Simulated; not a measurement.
# 4-layer 2H-WOS (2H stacking) in a perpendicular field

What dipole does a perpendicular field induce in the 4-layer 2H-WOS (2H stacking)? A positive field points along +c.

Main program and level: unnamed code; plane-wave DFT, PBEsol-D3(BJ), built-in PAW, in the first sound run; inputs show where later runs differ.

Report form: the programs' logs are mostly left out.

## (1) Set-up

The cell holds 12 atoms: 4 S, 4 W and 4 O. Cell: a = 3.053 Å, b = 3.053 Å, c = 72.839 Å, α = 90.0°, β = 90.0°, γ = 120.0°. Regions: layer 1: 2H-WOS, 3 atoms (1 S, 1 W and 1 O); layer 2: 2H-WOS, 3 atoms (1 S, 1 W and 1 O); layer 3: 2H-WOS, 3 atoms (1 S, 1 W and 1 O); layer 4: 2H-WOS, 3 atoms (1 S, 1 W and 1 O). Vacuum lies along c.

As a file:

```cif
data_structure
_symmetry_space_group_name_H-M 'P 1'
_symmetry_Int_Tables_number 1
_cell_length_a 3.0530
_cell_length_b 3.0530
_cell_length_c 72.8388
_cell_angle_alpha 90.000
_cell_angle_beta 90.000
_cell_angle_gamma 120.000
_cell_volume 587.94
loop_
_atom_site_label
_atom_site_type_symbol
_atom_site_fract_x
_atom_site_fract_y
_atom_site_fract_z
_atom_site_occupancy
S1 S 0.33333 0.66667 0.35627 1
W2 W 0.00000 0.00000 0.38115 1
O3 O 0.33333 0.66667 0.39776 1
S4 S 0.00000 0.00000 0.43826 1
W5 W 0.33333 0.66667 0.46314 1
O6 O 0.00000 0.00000 0.47975 1
S7 S 0.33333 0.66667 0.52025 1
W8 W 0.00000 0.00000 0.54513 1
O9 O 0.33333 0.66667 0.56174 1
S10 S 0.00000 0.00000 0.60224 1
W11 W 0.33333 0.66667 0.62712 1
O12 O 0.00000 0.00000 0.64373 1
```

## (2) Relaxing the slab

The starting cell is a guess, so the in-plane lattice and the atoms are relaxed first, with the slab cut off from its images along the normal.

File input.yaml:

```yaml
crystal:
  lattice:
    - [3.052956, 0.0, 0.0]
    - [-1.526478, 2.6439374526, 0.0]
    - [0.0, 0.0, 72.8388154324]
  atoms:
    - { symbol: S, position: [0.3333333333, 0.6666666667, 0.3562660904] }
    - { symbol: W, position: [0.0, 0.0, 0.3811451836] }
    - { symbol: O, position: [0.3333333333, 0.6666666667, 0.3977577572] }
    - { symbol: S, position: [0.0, 0.0, 0.4382581412] }
    - { symbol: W, position: [0.3333333333, 0.6666666667, 0.4631372345] }
    - { symbol: O, position: [0.0, 0.0, 0.479749808] }
    - { symbol: S, position: [0.3333333333, 0.6666666667, 0.520250192] }
    - { symbol: W, position: [0.0, 0.0, 0.5451292853] }
    - { symbol: O, position: [0.3333333333, 0.6666666667, 0.5617418588] }
    - { symbol: S, position: [0.0, 0.0, 0.6022422428] }
    - { symbol: W, position: [0.3333333333, 0.6666666667, 0.6271213362] }
    - { symbol: O, position: [0.0, 0.0, 0.6437339096] }
  periodic: [true, true, false]
kpoints:
  mp_grid: { grid: [12, 12, 1] }
hamiltonian:
  xc: pbesol
  dispersion: d3bj
scf:
  occupations: { method: fermi_dirac, width: 0.05 }
  convergence: { dr2_threshold: 1.0e-09 }
relax:
  f_tol: 0.004
  max_steps: 90
  cell: {}
output:
  write_potential: true
  write_density: true
  volumetric_format: npy
```

On the command line:

```bash
$ dft run input.yaml --threads 4 --pin off --max-ram 12288MiB --backend cpu --events-out ev --progress --plain --runs-dir out
```

Wall time 8.3 min (4 threads of Arm Neoverse V1, shared host); peak memory 1.5 GiB; 33 min of CPU time.

Step by step:

```
step  energy less that of the first step (eV)  largest force component (eV/Å)  volume (Å³)
   1                                   0.0000                          3.4379       587.94
   2                                  -2.0608                          2.2187       554.39
   3                                  -2.3822                          0.6687       544.58
   4                                  -2.4727                          0.2621       553.02
   5                                  -2.5324                          0.0668       550.89
   6                                  -2.5663                          0.0344       550.76
   7                                  -2.5709                          0.0526       551.27
   8                                  -2.5714                          0.1862       551.53
   9                                  -2.5735                          0.0067       551.15
  10                                  -2.5734                          0.0016       551.28
 11*                                  -2.5581                          0.0022       551.28
  12                                  -2.5584                          0.0009       550.88
 13*                                  -2.5582                          0.0009       550.88
```

Relaxation steps marked * repeat the geometry before them on a plane-wave basis chosen anew for their cell, so energy and pressure can jump there.

The run keeps the 6 symmetry operations that it works with, so distortions that break them were not tested.

```
cell as run  before  after  change
      a (Å)   3.053  2.955  -3.2 %
      b (Å)   3.053  2.955  -3.2 %
```

The atoms that moved most (Å, along periodic axes as changes of fractional coordinates times the final cell, across vacuum about the mean position):

```
atom     dx     dy      dz  length
  S1  0.000  0.000   0.932   0.932
 O12  0.000  0.000  -0.895   0.895
 W11  0.000  0.000  -0.844   0.844
  W2  0.000  0.000   0.753   0.753
  O3  0.000  0.000   0.711   0.711
 S10  0.000  0.000  -0.662   0.662
  S4  0.000  0.000   0.407   0.407
  O9  0.000  0.000  -0.358   0.358
```

This step gave:

| Item | Value |
| --- | --- |
| energy at zero smearing | -46818.6968 eV |

The lattice constant a goes from 3.053 to 2.955 Å.

## (3) Single point, field 0, start network

A sawtooth potential applies the field, turning back in the middle of the vacuum. With the dipole correction the typed value is the field outside the slab. The induced dipole is small, so the SCF threshold is tight.

The cell differs from the one that the last finished run ended in (c 72.839 → 37.111 Å).

File input.yaml:

```yaml
crystal:
  lattice:
    - [2.9551627573, 0.0, 0.0]
    - [-1.4775813787, 2.5592460202, 0.0]
    - [0.0, 0.0, 37.1113766605]
  atoms:
    - { symbol: S, position: [0.3333333333, 0.6666666667, 0.2425132348] }
    - { symbol: W, position: [0.0, 0.0, 0.2865279898] }
    - { symbol: O, position: [0.3333333333, 0.6666666667, 0.3180052108] }
    - { symbol: S, position: [0.0, 0.0, 0.3892914847] }
    - { symbol: W, position: [0.3333333333, 0.6666666667, 0.4331683754] }
    - { symbol: O, position: [0.0, 0.0, 0.4646554169] }
    - { symbol: S, position: [0.3333333333, 0.6666666667, 0.5356921294] }
    - { symbol: W, position: [0.0, 0.0, 0.5795682401] }
    - { symbol: O, position: [0.3333333333, 0.6666666667, 0.6110365904] }
    - { symbol: S, position: [0.0, 0.0, 0.6823394351] }
    - { symbol: W, position: [0.3333333333, 0.6666666667, 0.7262672939] }
    - { symbol: O, position: [0.0, 0.0, 0.7574867652] }
kpoints:
  mp_grid: { grid: [18, 18, 1] }
  band_path:
    path: [[0, 0, 0], [0.5, 0, 0], [0.33333333, 0.33333333, 0], [0, 0, 0]]
    npoints: 16
hamiltonian:
  xc: pbesol
  dispersion: d3bj
scf:
  occupations: { method: fermi_dirac, width: 0.02585 }
  convergence: { dr2_threshold: 1.0e-10 }
efield:
  axis: 3
  dipole_correction: true
  ramp_position: 0.97
  ramp_width: 0.06
  amplitude: 0
output:
  dos: { projected: true, e_range: [-6, 5] }
  bader: true
  write_potential: true
  write_density: true
  volumetric_format: npy
  elf: true
```

It took 86 s on 4 threads; peak memory 1.1 GiB.

Numbers from this step:

```yaml
energy_at_zero_smearing: -46818.6993 eV
work_function_upper_face: 6.459 eV
work_function_lower_face: 3.109 eV
dipole_along_the_normal: -0.1400 e·Å
step_between_the_vacuum_levels: 3.350 eV
```

Running mean over a fixed 2.5 Å (it still follows the layers) of the planar mean; the ramp of the sawtooth is left out. Table of electron's electrostatic potential energy less the Fermi level by z:

```
z (Å)  electron's electrostatic potential energy less the Fermi level (eV)
    4                                                                 3.11
    5                                                                 3.11
    6                                                                 3.08
    7                                                                 2.39
    8                                                                -2.73
    9                                                                -8.65
   10                                                                -15.4
   11                                                                -14.6
   12                                                                -6.62
   13                                                                -1.80
   14                                                                -5.01
   15                                                                -12.9
   16                                                                -14.8
   17                                                                -10.5
   18                                                                -1.92
   19                                                                -2.47
   20                                                                -8.51
   21                                                                -14.4
   22                                                                -12.9
   23                                                                -4.24
   24                                                               -0.704
   25                                                                -4.48
   26                                                                -12.5
   27                                                                -13.4
   28                                                                -7.89
   29                                                                 1.63
   30                                                                 6.18
   31                                                                 6.45
   32                                                                 6.46
   33                                                                 6.46
```

The density of states has structure finer than the step of the table below, so its rows give means over 0.2 eV, whole bins alone (the curve runs from -6 to 1.99 eV). Peaks (eV: height): -5.72: 12.3, -5.34: 14.2, -4.92: 36.7, -4.26: 13.4, -3.68: 12.9, 0.64: 13.9, 1.39: 12.7.

Density of states against energy, zero at the Fermi level; means over each step:

energy (eV), density of states (states/eV a cell) and a bar:
```
     -5.8       10.0 #########################
     -5.6        5.7 ##############
     -5.4        7.5 ###################
     -5.2        7.0 ##################
     -5.0       11.8 ##############################
     -4.8        7.8 ####################
     -4.6        5.6 ##############
     -4.4        6.6 ################
     -4.2        9.7 #########################
     -4.0        5.3 #############
     -3.8        6.2 ###############
     -3.6        8.4 #####################
     -3.4        5.5 ##############
     -3.2        7.1 ##################
     -3.0       10.1 #########################
     -2.8        7.0 ##################
     -2.6        5.7 ##############
     -2.4        6.6 #################
     -2.2        4.4 ###########
     -2.0        4.6 ###########
     -1.8        3.0 #######
     -1.6        1.8 ####
     -1.4        3.5 ########
     -1.2        3.8 #########
     -1.0        2.4 #####
     -0.8        0.7 #
     -0.6        0.5 #
     -0.4        0.3 
     -0.2        0.3 
      0.0        1.3 ###
      0.2        3.9 #########
      0.4        2.6 ######
      0.6        5.0 ############
      0.8        5.1 #############
      1.0        4.0 ##########
      1.2        7.5 ###################
      1.4        9.6 ########################
      1.6        6.1 ###############
      1.8        9.1 #######################
```

Projected DOS per atom over height of the atomic layer and energy from the Fermi level. Layers: S W O S W O S W O S W O from below.

Ten even steps from '_' (0.00 states/eV) to '@' (2.60 states/eV), each cell a mean:
```
..==..::@@....##::__::__
::%%....++__::**________
..++__::##..__..________
::##..::++______________
::**..__________________
..--____________________
________________________
____________________..__
__________________..**::
______________..____==..
____________..**::______
________--____--..--::__
______..##::______++::..
..++..______==--..%%::==
__++::..____++::..::__..
______++--..##::--..__..
::::__++..::::__....____
++--..**..--..__....__::
##..--..__....__..::..++
==..::..____::__::..==%%
..__....__......--::--++
..__..::..--..==@@..::--
```
Columns: height of the atomic layer (Å) from 9 to 28.1 (not evenly spaced); rows upwards: energy from the Fermi level (eV) from -5.96 to 1.96.

The electronic bands at the labelled points (eV, zero at the Fermi level):

```
  point  band 49  band 50  band 51  band 52  band 53  band 54  band 55  band 56
      Γ    -1.84    -1.12    -0.53     0.15     0.64     0.64     1.22     1.22
halfway    -2.49    -2.45    -1.92    -1.19     0.21     0.68     0.82     1.28
      M    -2.62    -2.14    -2.04    -1.31     0.81     1.51     1.52     2.01
halfway    -2.86    -2.27    -1.69    -1.00     0.50     1.10     1.44     1.67
      K    -2.73    -2.13    -1.56    -0.90    -0.03     0.56     1.13     1.34
halfway    -2.52    -2.50    -1.94    -1.22     0.01     0.64     1.03     1.21
      Γ    -1.84    -1.12    -0.53     0.15     0.64     0.64     1.22     1.22
```

Valence density in the ca plane at fractional y = 0.667, with atoms of S and O and W within 0.2 Å of it. It is the smooth field of the valence electrons, not physical close to the nuclei.

Values in e/Å³, 5 rows by 16 columns, each cell a mean:
```
0.0 0.0 0.0 0.0 0.0 0.0 0.1 0.3 0.7 0.6 0.1 0.1 0.5 0.5 0.4 0.5
0.0 0.0 0.0 0.0 0.0 0.0 0.2 0.6 0.6 0.6 0.3 0.1 0.4 0.5 0.8 0.4
0.0 0.0 0.0 0.0 0.0 0.0 0.6 1.0 0.5 1.6 2.6 0.1 0.2 1.3 4.3 0.6
0.0 0.0 0.0 0.0 0.0 0.0 0.7 0.8 0.5 2.2 3.7 0.1 0.2 1.6 4.8 0.8
0.0 0.0 0.0 0.0 0.0 0.0 0.3 0.8 0.5 0.7 0.6 0.1 0.3 0.6 1.7 0.4
```
Columns run along c (16.0 Å, from fractional 0.05 to 0.48 of the cell), rows up along a (3.0 Å). Atoms in or near the plane, at fractional coordinates: S at (0.24, 0.33), O at (0.32, 0.33), W at (0.43, 0.33).

Electrostatic potential energy in the ca plane at fractional y = 0.667, with atoms of S and O and W within 0.2 Å of it. With pseudopotentials it is smooth inside the atoms' cores, unlike the true potential.

Ten even steps from '0' (-46 eV) to '9' (11 eV), each cell a mean:
```
99999999999999999999987545789999987788888899
99999999999999999999987545789999987778888899
99999999999999999987788766789999998887656789
99999999999999999863347888745899999885101479
99999999999999999732326888301699999973000168
99999999999999999733326888301699999973000168
99999999999999999852247888634899999885100379
99999999999999999987678767889999998887545789
```
Columns run along c (16.0 Å, from fractional 0.05 to 0.48 of the cell; values clipped at the 3rd and 97th percentile), rows up along a (3.0 Å). Atoms in or near the plane, at fractional coordinates: S at (0.24, 0.33), O at (0.32, 0.33), W at (0.43, 0.33).

ELF in the ca plane at fractional y = 0.667, with atoms of S and O and W within 0.2 Å of it. It is the smooth field of the valence electrons, not physical close to the nuclei.

Ten even steps from '0' (0.00) to '9' (0.94), each cell a mean:
```
00000000000000000123331243111001688875322366
00000000000000000122331243111001688875322466
00000000000000014677774222255310367763232234
00000000000000258998786313688730024433566311
00000000000001479994157314757961001225625621
00000000000001479993157315747961001225625631
00000000000000268997687313788840023433676411
00000000000000024778874222356410367763243234
```
Columns run along c (16.0 Å, from fractional 0.05 to 0.48 of the cell), rows up along a (3.0 Å). Atoms in or near the plane, at fractional coordinates: S at (0.24, 0.33), O at (0.32, 0.33), W at (0.43, 0.33).

The work function of the upper face is 6.46 eV.

## (4) Single point, field 0.03 V/Å

input.yaml, as its differences from that of step 3:

```diff
@@ -34,6 +34,4 @@
   ramp_width: 0.06
-  amplitude: 0
+  amplitude: 0.03
 output:
-  dos: { projected: true, e_range: [-6, 5] }
-  bader: true
   write_potential: true
@@ -41,2 +39 @@
   volumetric_format: npy
-  elf: true
```

Run time: 80 s. Hardware: 4 threads; peak memory 1.1 GiB; 5.2 min of CPU time.

The dipole is -0.114 e·Å, 0.0257 e·Å from its value without field.

## (5) Single point, field -0.03 V/Å

input.yaml, as its differences from that of step 4:

```diff
@@ -34,3 +34,3 @@
   ramp_width: 0.06
-  amplitude: 0.03
+  amplitude: -0.03
 output:
```

Elapsed: 81 s, on 4 threads; peak memory 1.1 GiB.

The dipole is -0.166 e·Å, -0.0258 e·Å from its value without field.

## (6) Atoms held, field 0.15 V/Å

input.yaml, as its differences from that of step 5:

```diff
@@ -32,5 +32,5 @@
   dipole_correction: true
-  ramp_position: 0.97
-  ramp_width: 0.06
-  amplitude: -0.03
+  ramp_position: 0.9558
+  ramp_width: 0.0779
+  amplitude: 0.15
 output:
```

Wall time 77 s (4 threads); peak memory 1.1 GiB.

The dipole is -0.0114 e·Å, 0.129 e·Å from its value without field.

## (7) Atoms held, field 0.25 V/Å

input.yaml, as its differences from that of step 6:

```diff
@@ -34,3 +34,3 @@
   ramp_width: 0.0779
-  amplitude: 0.15
+  amplitude: 0.25
 output:
```

Wall time 78 s (4 threads); peak memory 1.1 GiB; 5.1 min of CPU time.

The dipole is 0.0749 e·Å, 0.215 e·Å from its value without field.

## (8) Single point, field -0.25 V/Å

input.yaml, as its differences from that of step 7:

```diff
@@ -34,4 +34,6 @@
   ramp_width: 0.0779
-  amplitude: 0.25
+  amplitude: -0.25
 output:
+  dos: { projected: true, e_range: [-6, 5] }
+  bader: true
   write_potential: true
@@ -39 +41,2 @@
   volumetric_format: npy
+  elf: true
```

Run time: 1.8 min. Hardware: 4 threads; peak memory 1.1 GiB; 6.9 min of CPU time.

The dipole is -0.355 e·Å, -0.215 e·Å from its value without field.

(Part 1 of 2 ends here.)

[Logs are printed without paths, hosts, clocks, repeated set-up lines and the standing remarks that a program may print on its own settings, such as how far it seeks lower states.]

[Hosts, paths, dates, database ids (printed as entryN), source tags and the programs' standing remarks are cut or masked in the printed files.]

[Maps of the electrostatic potential energy from the program leave out the sawtooth potential of an applied field or a dipole correction, so their vacuum need not be flat; planar profiles and work functions include it.]

[The density of states shown here was stored with 400 of the rows of the run's finer table, so its peaks can read low, often by over a quarter, or be missed, and its means over a window can be off by a tenth or more.]
